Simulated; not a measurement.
## From PBE to G0W0: MoSSe/MoSSe (multilayer of trigonal-prismatic sheets)

Aim: the quasiparticle gap of MoSSe/MoSSe (multilayer of trigonal-prismatic sheets), starting from PBE.

Program: an electronic-structure code. Level of theory: PBE, then G0W0 on it, plane waves, PAW. Results are calculated unless marked as measured.

### 1. Starting point

The cell holds 6 atoms: 2 Mo, 2 S and 2 Se. Cell: a = 3.214 Å, b = 3.214 Å, c = 42.100 Å, α = 90.0°, β = 90.0°, γ = 120.0°. Regions: layer 1 (MoSSe), 3 atoms (1 Mo, 1 S and 1 Se); layer 2 (MoSSe), 3 atoms (1 Mo, 1 S and 1 Se). Vacuum lies along c.

The structure was relaxed with PBE-D3(BJ). The runs that relaxed it are not among those shown. The Coulomb interaction is cut off across the vacuum.

### 2. The PBE band structure

The cheap functional maps the bands first; the places of the edges decide which points the dearer methods must see.

This step: DFT, PBE, plane waves, PAW; PAW set soft_1.

File input.yaml:

```yaml
crystal:
  lattice:
    - [3.2141755391, 0.0, 0.0]
    - [-1.6070877696, 2.7835576691, 0.0]
    - [0.0, 0.0, 42.1]
  atoms:
    - { symbol: Mo, position: [0.3333333333, 0.6666666667, 0.4283085955] }
    - { symbol: S, position: [0.6666666667, 0.3333333333, 0.4647257967] }
    - { symbol: Se, position: [0.6666666667, 0.3333333333, 0.387709423] }
    - { symbol: Mo, position: [0.6666666667, 0.3333333333, 0.5758480791] }
    - { symbol: S, position: [0.3333333333, 0.6666666667, 0.612290577] }
    - { symbol: Se, position: [0.3333333333, 0.6666666667, 0.5352626434] }
  periodic: [true, true, false]
kpoints:
  mp_grid: { grid: [9, 9, 1] }
  band_path:
    path:
      - [0, 0, 0]
      - [0.5, 0, 0]
      - [0.3333333333333, 0.3333333333333, 0]
      - [0, 0, 0]
    npoints: 10
hamiltonian:
  xc: pbe
  pseudopotentials: { kind: paw, paw: { folder: soft_1 } }
scf:
  occupations: { method: fermi_dirac, width: 0.02 }
  n_extra_bands: 6
output:
  eigenvalues: true
  write_density: true
  write_potential: true
  elf: true
  volumetric_format: npy
```

Started as:

```bash
dft run input.yaml --threads 2 --pin off --max-ram 73728MiB --backend cuda --events-out ev --progress --plain --runs-dir out --devices 1 --max-vram 13GiB
```

Numbers of over 12 decimals in the logs are rounded to 6 here.

Log:

```text
scf.n_extra_bands = 6 over 36 filled bands (N_el = 72.0): the run solves 42 bands
GPUs: using 1 of 1 available (devices: 1).
Engine: dft, x86_64-unknown-linux-gnu
Pseudopotentials: kind: paw
Pseudopotential: Mo, paw, valence charge 14, recommended cutoff 420 eV (normal), soft_1/Mo.paw
Pseudopotential: S, paw, valence charge 6, recommended cutoff 420 eV (normal), soft_1/S.paw
Pseudopotential: Se, paw, valence charge 16, recommended cutoff 420 eV (normal), soft_1/Se.paw
Functional definition: PBE
  parameter kappa = 0.804
  parameter beta = 0.066725
  exchange = pbe_x(kappa = kappa, mu = beta*pi^2/3)
  correlation = pbe_c(beta = beta)
device memory: the entry about to start is reckoned to put 4.3 GiB on a device that reports 33.2 GiB free (of which the cap on the GPU budget leaves the run 13.0 GiB)
GPU FFT provider: cuFFT
GPU libraries: cuBLAS 13.8.2, cuFFT 12.4.0, cuSOLVER 12.3.4
Crystal: 6 atoms, lattice volume = 376.662 Å³
Basis set: ecut = 420 eV, 7473 PW (Γ)
Bands: 42, of which v1, the nominal top of the filled ones, is band 36 counted from 1 (35 counted from 0)
Symmetry: 6 space group operations
Space group: P3m1 (ITA 156), of the structure as read, at distance tolerance 7.2e-5 Å
k-points: 12 of 81 (time reversal used)
Non-local potential: Mo, projectors of the file, l = 0: 3, l = 1: 2, l = 2: 2, l = 3: 1
Non-local potential: S, projectors of the file, l = 0: 2, l = 1: 2, l = 2: 1
Non-local potential: Se, projectors of the file, l = 0: 2, l = 1: 2, l = 2: 3, l = 3: 1
PAW form: soft (Blöchl's): semilocal exchange-correlation on the pseudo side does not see the compensation charge
PAW one-centre angular grid: Mo, 590 points (default); XC on 64 Gauss nodes
PAW one-centre angular grid: S, 110 points (default); XC on 64 Gauss nodes
PAW one-centre angular grid: Se, 590 points (default); XC on 64 Gauss nodes
Initial density: superposition of atomic densities (neutral atoms: chi_scale 0, normalization atom)
Initial wavefunctions: pseudopotential atomic-orbital guess
GPU buffer pool allocated for 165888 grid points (all kernels)
GPU transforms: local potential and band sums: pruned to the plane-wave sphere, on 24×24×288
Functional: x = pbe(κ = 0.804, μ = 0.219515), c = pbe(β = 0.066725)
SCF iter   1: F=—  HF=-22661.419807 eV  |F-HF|=—  |Δ(HF+E_count)|=         —  Δρ=4.30e-2  dr2=1.09e1  ethr=3.10e-3  ⟨swp⟩=15.8  Hψ=3330  notcnv=0
preconditioner: auto → Resta (q_TF=auto, 2.071 Å⁻¹)  ε∞=2.9  [insulator: Δε(μ)=1.226 eV  Ē_g=8.349 eV  σ=0.020 eV  W_gap=1.00  n_scr=26 (ndim 8)  ℏωp=11.5 eV  f_vac=0.687  D(μ)=0.00/eV (n_scr^D=0)  ε∞_Penn≈2.9  vacuum switching on, ρ_ref=5.1e-3 e/Å³]
SCF iter   2: F=—  HF=-22660.087882 eV  |F-HF|=—  |Δ(HF+E_count)|=    1.33e0  Δρ=2.63e-2  dr2=8.81e0  ethr=3.10e-3  ⟨swp⟩=4.9  Hψ=1421  notcnv=0  defer=18
preconditioner: auto → LDOS  [insulator: Δε(μ)=0.080 eV  Ē_g=7.271 eV  σ=0.020 eV  W_gap=0.67  n_scr=26 (ndim 8)  ℏωp=11.5 eV  f_vac=0.688  D(μ)=1.08/eV (n_scr^D=8)  ε∞_Penn≈3.5  β→1.0]
SCF iter   3: F=—  HF=-22659.371197 eV  |F-HF|=—  |Δ(HF+E_count)|=   7.17e-1  Δρ=1.30e-2  dr2=2.93e0  ethr=3.10e-3  ⟨swp⟩=4.8  Hψ=1152  notcnv=0  defer=15
SCF iter   4: F=—  HF=-22659.106075 eV  |F-HF|=—  |Δ(HF+E_count)|=   2.65e-1  Δρ=6.45e-3  dr2=1.14e0  ethr=3.10e-3  ⟨swp⟩=4.1  Hψ=979  notcnv=0  defer=14
SCF iter   5: F=—  HF=-22658.998951 eV  |F-HF|=—  |Δ(HF+E_count)|=   1.07e-1  Δρ=2.97e-3  dr2=1.17e-1  ethr=1.58e-3  ⟨swp⟩=4.1  Hψ=944  notcnv=0  defer=15
SCF iter   6: F=—  HF=-22658.999672 eV  |F-HF|=—  |Δ(HF+E_count)|=   7.22e-4  Δρ=1.84e-3  dr2=8.78e-2  ethr=1.63e-4  ⟨swp⟩=4.2  Hψ=926  notcnv=0  defer=16
SCF iter   7: F=—  HF=-22658.992207 eV  |F-HF|=—  |Δ(HF+E_count)|=   7.47e-3  Δρ=5.18e-4  dr2=5.79e-3  ethr=1.22e-4  ⟨swp⟩=2.8  Hψ=673  notcnv=0  defer=16
SCF iter   8: F=—  HF=-22658.992366 eV  |F-HF|=—  |Δ(HF+E_count)|=   1.59e-4  Δρ=2.50e-4  dr2=2.72e-4  ethr=8.04e-6  ⟨swp⟩=3.4  Hψ=1005  notcnv=0  defer=16
SCF iter   9: F=—  HF=-22658.992289 eV  |F-HF|=—  |Δ(HF+E_count)|=   7.70e-5  Δρ=1.67e-4  dr2=3.65e-4  ethr=3.78e-7  ⟨swp⟩=3.2  Hψ=1096  notcnv=0  defer=16
SCF iter  10: F=—  HF=-22658.992318 eV  |F-HF|=—  |Δ(HF+E_count)|=   2.95e-5  Δρ=7.70e-5  dr2=9.12e-5  ethr=3.78e-7  ⟨swp⟩=2.8  Hψ=800  notcnv=0  defer=15
SCF iter  11: F=—  HF=-22658.992567 eV  |F-HF|=—  |Δ(HF+E_count)|=   2.49e-4  Δρ=1.86e-5  dr2=1.97e-6  ethr=1.27e-7  ⟨swp⟩=2.9  Hψ=792  notcnv=0  defer=15
SCF iter  12: F=—  HF=-22658.992567 eV  |F-HF|=—  |Δ(HF+E_count)|=   2.85e-7  Δρ=6.13e-6  dr2=1.38e-7  ethr=2.74e-9  ⟨swp⟩=3.8  Hψ=1071  notcnv=0  defer=15
SCF iter  13: F=—  HF=-22658.992567 eV  |F-HF|=—  |Δ(HF+E_count)|=   7.06e-8  Δρ=2.72e-6  dr2=1.71e-7  ethr=1.39e-10  ⟨swp⟩=16.9  Hψ=2058  notcnv=0
SCF iter  14: F=—  HF=-22658.992567 eV  |F-HF|=—  |Δ(HF+E_count)|=  7.97e-10  Δρ=2.18e-6  dr2=1.42e-7  ethr=1.92e-10  ⟨swp⟩=2.7  Hψ=648  notcnv=0
SCF iter  15: F=-22658.992567 eV  HF=-22658.992567 eV  |F-HF|=1.70e-8  |Δ(HF+E_count)|=   1.10e-8  Δρ=1.11e-6  dr2=1.85e-8  ethr=1.39e-10  ⟨swp⟩=2.4  Hψ=1372  notcnv=0
SCF 1 converged in 15 iterations: F = -22658.992567 eV  dr2 = 1.85e-8
  greatest PAW one-centre occupation: 1.000 electrons in one spin orbital (limit 2), on the Se atom at site 5 (counted from 0), in its partial waves of l = 2
device memory: the entry about to start is reckoned to put 2.8 GiB on a device that reports 33.0 GiB free (of which the cap on the GPU budget leaves the run 13.0 GiB)
NSCF: frozen V_eff on 31 k-points
WARN: The output density's exchange-correlation potential varies sharply where the density is thin. Do not read a vacuum level from v_tot or v_xc, or from such a field of the output density. On a cell that repeats whose density bears no net charge and no dipole along the vacuum's axis use v_es (v_loc + v_h of the components); under efield.dipole_correction with no amplitude use v_es + v_field, which holds any externa [...]
SCF converged after 15 iterations
Free energy (F): -22658.992567 eV
Harris-Foulkes:  -22658.992567 eV  (|F-HF|=1.70e-8)
Internal energy: -22658.992567 eV  (E = F + TS)
E sigma→0 (E₀):  -22658.992567 eV
Fermi energy:    -4.709745 eV
--- Per-component energies (eV) ---
  E_band       = -2194.197052
  E_kinetic    = 1279.732189
  E_local      = -357214.354225  (includes V_loc(G=0)·N_el)
  E_nonlocal   = -343.194186
  E_hartree    = 177792.731764
  E_xc         = -702.109509
  E_vxc        = -787.895089  (∫ρ·V_xc dr)
  E_paw        = -11900.362947  (= ΣΔE_a)
  E_vpaw       = -713.942251  (= ΣTr[D̂ρ^β])
  E_aug_tail   = -0.000641  (compensation charges beyond the density's cutoff)
  E_ewald      = 168428.564988
  E_smearing   = -0.000000  (= −TS)
  E_closure    = 0.000000  (closes the sum)
  Σ components = -22658.992567   (vs F -22658.992567, Δ=0.00e0)
--- Band table (eV; the first three rows and the last of 12) ---
  k-point 0: bands = [... 32 lower, -6.4422, -6.4422, -5.7636, -5.1389, -3.0794, -3.0794, -2.7202, -2.7202, ... 2 higher]
  k-point 1: bands = [... 32 lower, -6.6693, -6.4800, -5.7595, -5.3573, -3.3961, -3.1961, -3.0531, -2.7163, ... 2 higher]
  k-point 2: bands = [... 32 lower, -6.7752, -6.7067, -6.3549, -5.8543, -3.9840, -3.4712, -3.3851, -2.8816, ... 2 higher]
  k-point 11: bands = [... 32 lower, -7.9258, -7.4354, -5.9520, -5.3112, -4.2611, -3.6187, -3.2705, -2.5695, ... 2 higher]
```

Wall time 11 s (1 × NVIDIA H100 80GB HBM3 (shared by 6 runs) with 2 threads of AMD EPYC 7R13 (Zen 3), shared host); peak memory 1 GiB; 16 s of CPU time.

In the SCF lines HF is the Harris–Foulkes energy and dr2 the Hartree energy of the density residual, in eV; the loop may stop once dr2 is under the threshold and the program's other checks hold. Hψ counts applications of the Hamiltonian.

Numbers from this step:

```
filled bands                    : 36
gap                             : 0.8709 eV
valence top at                  : Γ
conduction bottom at            : k = (0.167, 0.167, 0.000)
least direct gap                : 1.050 eV
cell height                     : 42.1 Å
thickness between outer atoms   : 9.455 Å
ionisation potential (top face) : 5.840 eV
electron affinity (top face)    : 4.969 eV
```

The gap is indirect, with the least direct gap 0.18 eV higher.

Electronic bands along the path, in eV, zero at the top of the highest nominally filled band:

```csv
point,band 33,band 34,band 35,band 36,band 37,band 38,band 39,band 40
Γ,-1.30,-1.30,-0.62,0.00,2.06,2.06,2.42,2.42
halfway,-1.68,-1.54,-1.38,-0.85,1.12,1.57,1.77,2.23
M,-1.50,-1.47,-0.85,-0.81,1.39,1.77,2.03,2.46
halfway,-2.42,-2.08,-1.05,-0.40,1.26,1.88,2.09,2.38
K,-2.79,-2.30,-0.81,-0.17,0.88,1.52,1.87,2.57
halfway,-1.92,-1.41,-1.33,-0.76,0.87,1.48,1.57,2.06
Γ,-1.30,-1.30,-0.62,0.00,2.06,2.06,2.42,2.42
```

Valence density in the ca plane at fractional y = 0.333, with atoms of S and Se and Mo within 0.2 Å of it. It is the smooth field of the valence electrons, not physical close to the nuclei.

Ten steps, logarithmic in the rise over the least value, from '0' (0 e/Å³) to '9' (39 e/Å³), each cell a mean:
```
00000000000000000012221111122211000011112332
00000000000000000136752111122221000000124554
00000000000000000138962111221122000000135664
00000000000000000126742111122221000000124554
00000000000000000012221111122211000011112332
00000000000000000001111122111100000111111111
00000000000000000000001122110000000111111011
00000000000000000001111111111100000111111111
```
Columns run along c (16.0 Å, from fractional 0.22 to 0.60 of the cell), rows up along a (3.2 Å). Atoms in or near the plane, at fractional coordinates: S at (0.46, 0.67), Se at (0.39, 0.67), Mo at (0.58, 0.67).

ELF in the ca plane at fractional y = 0.333, with atoms of S and Se and Mo within 0.2 Å of it. It is the smooth field of the valence electrons, not physical close to the nuclei.

Values, 5 rows by 16 columns, each cell a mean:
```
0.00 0.00 0.00 0.00 0.04 0.42 0.80 0.67 0.43 0.43 0.72 0.67 0.14 0.41 0.38 0.51
0.00 0.00 0.00 0.00 0.08 0.60 0.83 0.31 0.46 0.49 0.24 0.82 0.08 0.17 0.51 0.60
0.00 0.00 0.00 0.00 0.04 0.43 0.80 0.66 0.43 0.44 0.71 0.68 0.14 0.40 0.39 0.52
0.00 0.00 0.00 0.00 0.00 0.07 0.31 0.44 0.25 0.26 0.42 0.19 0.42 0.68 0.42 0.29
0.00 0.00 0.00 0.00 0.00 0.05 0.28 0.42 0.24 0.24 0.39 0.17 0.43 0.70 0.42 0.29
```
Columns run along c (16.0 Å, from fractional 0.22 to 0.60 of the cell), rows up along a (3.2 Å). Atoms in or near the plane, at fractional coordinates: S at (0.46, 0.67), Se at (0.39, 0.67), Mo at (0.58, 0.67).

### 3. G0W0 on the 9×9×1 mesh

G0W0 replaces the xc potential by the self-energy, built once from these orbitals. Only a window of levels is corrected, while the sums run over the empty bands that the input names. This step takes PAW set soft_1 files.

This step: G0W0 on PBE, plane waves, PAW; PAW set soft_1.

input.yaml, the sections that differ from step 2:

```yaml
kpoints:
  mp_grid: { grid: [9, 9, 1] }
scf:
  occupations: { method: fixed }
  convergence: { dr2_threshold: 1.0e-10 }
gw:
  n_empty_bands: 500
  ecut_chi: 70.0
  qp_bands: [v2, c2]
  qp_kpoints: band_edges
  screening: { model: contour_deformation }
# crystal, hamiltonian: as in step 2
# output: removed
```

Log:

```text
GPUs: using 1 of 1 available (devices: 1).
[...]
GPU FFT provider: cuFFT
GPU libraries: cuBLAS 13.8.2, cuFFT 12.4.0, cuSOLVER 12.3.4
Crystal: 6 atoms, lattice volume = 376.662 Å³
Basis set: ecut = 420 eV, 7473 PW (Γ)
Bands: 44, of which v1, the nominal top of the filled ones, is band 36 counted from 1 (35 counted from 0)
Symmetry: 6 space group operations
[...]
k-points: 12 of 81 (time reversal used)
[...]
GPU buffer pool allocated for 165888 grid points (all kernels)
[...]
SCF iter   1: F=—  HF=-22661.416795 eV  |F-HF|=—  |Δ(HF+E_count)|=         —  Δρ=4.30e-2  dr2=1.09e1  ethr=3.10e-3  ⟨swp⟩=7.1  Hψ=2567  notcnv=0  defer=61
[...]
SCF iter  18: F=-22658.992567 eV  HF=-22658.992567 eV  |F-HF|=2.04e-10  |Δ(HF+E_count)|=  8.73e-11  Δρ=4.58e-8  dr2=1.01e-11  ethr=1.00e-12  ⟨swp⟩=2.4  Hψ=1412  notcnv=0
SCF 1 converged in 18 iterations: F = -22658.992567 eV  dr2 = 1.01e-11
[...]
NSCF: frozen V_eff on 12 k-points
the band table was solved once the SCF had ended and its energy, with any forces and stress, was formed, with the checks that follow a solve (3033 applications of the Hamiltonian). They found nothing against the state; the energy, forces and stress were not computed again (output.eigenvalues in the input reference)
[...]
G₀W₀ screening: q 1/12
[... further progress lines ...]
[...]
SCF converged after 18 iterations
Free energy (F): -22658.992567 eV
[...]
Internal energy: -22658.992567 eV  (E = F + TS)
E sigma→0 (E₀):  -22658.992567 eV
Fermi energy:    -5.138857 eV
[...]
--- Band table (eV; the first three rows and the last of 12) ---
  k-point 0: bands = [... 32 lower, -6.4422, -6.4422, -5.7636, -5.1389, -3.0794, -3.0794, -2.7202, -2.7202, ... 4 higher]
  k-point 1: bands = [... 32 lower, -6.6693, -6.4800, -5.7596, -5.3573, -3.3961, -3.1961, -3.0531, -2.7163, ... 4 higher]
  k-point 2: bands = [... 32 lower, -6.7752, -6.7067, -6.3549, -5.8543, -3.9840, -3.4712, -3.3851, -2.8816, ... 4 higher]
  k-point 11: bands = [... 32 lower, -7.9258, -7.4354, -5.9520, -5.3112, -4.2612, -3.6187, -3.2705, -2.5695, ... 4 higher]
--- G₀W₀: contour deformation, 7 samples at zero and on the imaginary axis and 2 off it, 81 q-points, 500 empty bands' worth ---
  eigenvalues of the whole cell's RPA ε∞ on this k-mesh (on a slab, of 1 + 4πα/V) = 1.2517, 5.4648, 5.4648; static W/v taken at q = 0 is 0.354178
  gw.qp_kpoints: band_edges: 12 of 12 stored k-points solved, in 1 pass; an edge of the gap read off the rows below is read off those points alone
    ik  band        ε_KS         Σx   Σc(E_QP)       V_xc       Z   E_QP_lin       E_QP  E_QP is
     0    35     -5.7636   -18.4166     1.2529   -17.1227  0.7257    -5.8047    -5.8047  root
     0    36     -5.1389   -19.2011     0.7863   -18.4955  0.7279    -5.0582    -5.0581  root
     0    37     -3.0794   -13.8775    -3.9673   -18.4973  0.7240    -2.4131    -2.4269  root
     0    38     -3.0794   -13.8775    -3.9673   -18.4973  0.7240    -2.4131    -2.4269  root
     1    35     -5.7596   -18.5880     1.4033   -17.1138  0.7310    -5.8305    -5.8304  root
     1    36     -5.3573   -19.1549     0.9371   -18.2881  0.7245    -5.2872    -5.2870  root
     1    37     -3.3961   -13.5532    -3.7949   -17.9540  0.7313    -2.7790    -2.7902  root
     1    38     -3.1961   -13.9836    -3.9927   -18.6091  0.7224    -2.5501    -2.5633  root
     2    35     -6.3549   -18.6836     1.5617   -17.0447  0.7276    -6.4322    -6.4320  root
     2    36     -5.8543   -19.0495     1.3222   -17.7542  0.7167    -5.8274    -5.8274  root
     2    37     -3.9840   -13.5508    -3.6788   -17.8170  0.7324    -3.3877    -3.3967  root
     2    38     -3.4712   -14.4394    -3.7867   -18.8436  0.7195    -2.8414    -2.8537  root
     3    35     -6.3354   -19.2484     1.8030   -17.3569  0.7277    -6.4240    -6.4239  root
     3    36     -6.2310   -18.6840     1.4340   -17.2412  0.7141    -6.2399    -6.2399  root
     3    37     -3.8672   -14.1703    -3.9590   -18.7661  0.7233    -3.2186    -3.2305  root
     3    38     -3.7523   -15.3782    -3.9565   -20.0350  0.7175    -3.0374    -3.0521  root
     4    35     -6.0237   -18.5999     1.8037   -16.6335  0.7360    -6.1870    -6.1864  root
     4    36     -6.0182   -18.0325     1.3603   -16.5824  0.7258    -6.1081    -6.1078  root
     4    37     -3.7637   -16.4599    -4.2687   -21.5209  0.7104    -2.9512    -2.9715  root
     4    38     -3.4580   -15.1150    -4.4174   -20.2313  0.7069    -2.7405    -2.7591  root
     5    35     -6.0483   -18.7098     1.5230   -17.0941  0.7340    -6.1411    -6.1410  root
     5    36     -5.6567   -19.0950     1.3000   -17.8174  0.7194    -5.6343    -5.6342  root
     5    37     -3.9333   -13.5138    -3.6202   -17.7187  0.7342    -3.3398    -3.3487  root
     5    38     -3.5213   -13.9873    -3.9230   -18.5729  0.7346    -2.8472    -2.8588  root
     6    35     -6.5216   -18.9476     1.7538   -17.0976  0.7252    -6.6179    -6.6177  root
     6    36     -5.9537   -19.3648     1.4412   -17.9457  0.7177    -5.9316    -5.9316  root
     6    37     -4.2029   -13.7172    -3.5754   -17.8754  0.7335    -3.6120    -3.6202  root
     6    38     -3.6015   -14.6367    -4.0648   -19.3812  0.7208    -2.9072    -2.9217  root
     7    35     -6.4556   -19.0376     1.2796   -17.7643  0.7249    -6.4493    -6.4493  root
     7    36     -5.8229   -19.0063     1.2622   -17.7538  0.7243    -5.8132    -5.8132  root
     7    37     -3.9290   -14.6555    -3.8575   -19.1631  0.7236    -3.2671    -3.2789  root
     7    38     -3.4775   -15.9096    -4.4654   -21.1317  0.7054    -2.6992    -2.7209  root
     8    35     -6.2609   -18.5760     1.1130   -17.4471  0.7302    -6.2767    -6.2767  root
     8    36     -5.6096   -18.5932     1.0967   -17.4869  0.7295    -5.6192    -5.6192  root
     8    37     -3.7765   -16.2575    -4.1529   -21.1694  0.7108    -2.9988    -3.0176  root
     8    38     -3.2594   -15.5804    -4.5365   -20.8405  0.7028    -2.5147    -2.5358  root
     9    35     -6.4853   -19.3622     1.2617   -18.1497  0.7204    -6.4361    -6.4361  root
     9    36     -5.8631   -19.3409     1.1903   -18.2171  0.7194    -5.7967    -5.7966  root
     9    37     -4.0974   -13.9363    -3.6147   -18.1362  0.7311    -3.5036    -3.5122  root
     9    38     -3.4824   -14.0326    -3.9399   -18.6182  0.7303    -2.8252    -2.8367  root
    10    35     -6.1912   -18.9652     0.8021   -18.2497  0.7247    -6.1048    -6.1045  root
    10    36     -5.5491   -18.9560     0.7832   -18.2640  0.7247    -5.4581    -5.4579  root
    10    37     -3.9794   -15.8141    -3.8327   -20.3505  0.7174    -3.2615    -3.2756  root
    10    38     -3.3624   -15.5172    -3.8896   -20.1056  0.7186    -2.6500    -2.6636  root
    11    35     -5.9520   -18.9921     0.5040   -18.6194  0.7259    -5.8210    -5.8208  root
    11    36     -5.3112   -18.9682     0.4823   -18.6213  0.7261    -5.1762    -5.1759  root
    11    37     -4.2612   -16.1114    -3.6406   -20.4647  0.7210    -3.5357    -3.5485  root
    11    38     -3.6187   -16.1063    -3.6524   -20.4768  0.7204    -2.8878    -2.9006  root
```

Run time: 2.5 min. Hardware: 1 × NVIDIA H100 80GB HBM3 (shared by 6 runs) with 2 threads; peak memory 2.6 GiB.

This step gave:

```yaml
bands_summed: 536
plane_waves_in_the_screening_matrix: 489
q_points_in_the_mesh: 81
g0w0_gap_on_the_mesh: 1.438 eV
k_of_the_valence_top: 0, 0, 0
k_of_the_conduction_bottom: 0.1111, 0.2222, 0
starting_gap_on_the_mesh: 0.8777 eV
z_at_the_valence_top: 0.7279
z_at_the_conduction_bottom: 0.7335
least_direct_g0w0_gap_on_the_computed_points: 1.627 eV
```

The gap on the mesh goes from 0.88 eV to 1.44 eV, a correction of +0.56 eV, though a band edge has moved to another state.

Limits: finite bands, cutoff and mesh; coarse mesh for a sheet; no spin-orbit coupling. v1 is the top filled band, c1 the lowest empty one. The levels before and after the correction (eV, zero at the valence-band top of each column):

```csv
,conduction bottom,valence top
Kohn-Sham,0.88,0.00
G0W0,1.44,0.00
```

```csv
,level,occupation,energy (eV)
Kohn-Sham,Γ v2,2,-0.625
Kohn-Sham,Γ v1,2,0.000
Kohn-Sham,Γ c1-c2,0,2.059
Kohn-Sham,(0.111 0.222 0) v2,2,-1.383
Kohn-Sham,(0.111 0.222 0) v1,2,-0.815
Kohn-Sham,(0.111 0.222 0) c1,0,0.936
Kohn-Sham,(0.111 0.222 0) c2,0,1.537
G0W0,Γ v2,2,-0.747
G0W0,Γ v1,2,0.000
G0W0,Γ c1-c2,0,2.631
G0W0,(0.111 0.222 0) v2,2,-1.560
G0W0,(0.111 0.222 0) v1,2,-0.873
G0W0,(0.111 0.222 0) c1,0,1.438
G0W0,(0.111 0.222 0) c2,0,2.136
```

(Continued in part 2 of 2.)

[Paths, hosts, dates, memory and timing lines, banners, echoed tables and standing remarks are left out of the program output.]

[Logs are printed without paths, hosts, clocks, repeated set-up lines and the standing remarks that a program may print on its own settings, such as how far it seeks lower states.]

[Runs of the session that timed out or met a known fault of the program may be left out.]

[Cells called generated may have been cut or substituted from an entry of the Crystallography Open Database or the Materials Project.]

[Hosts, paths, dates, database ids (printed as entryN), source tags and the programs' standing remarks are cut or masked in the printed files.]
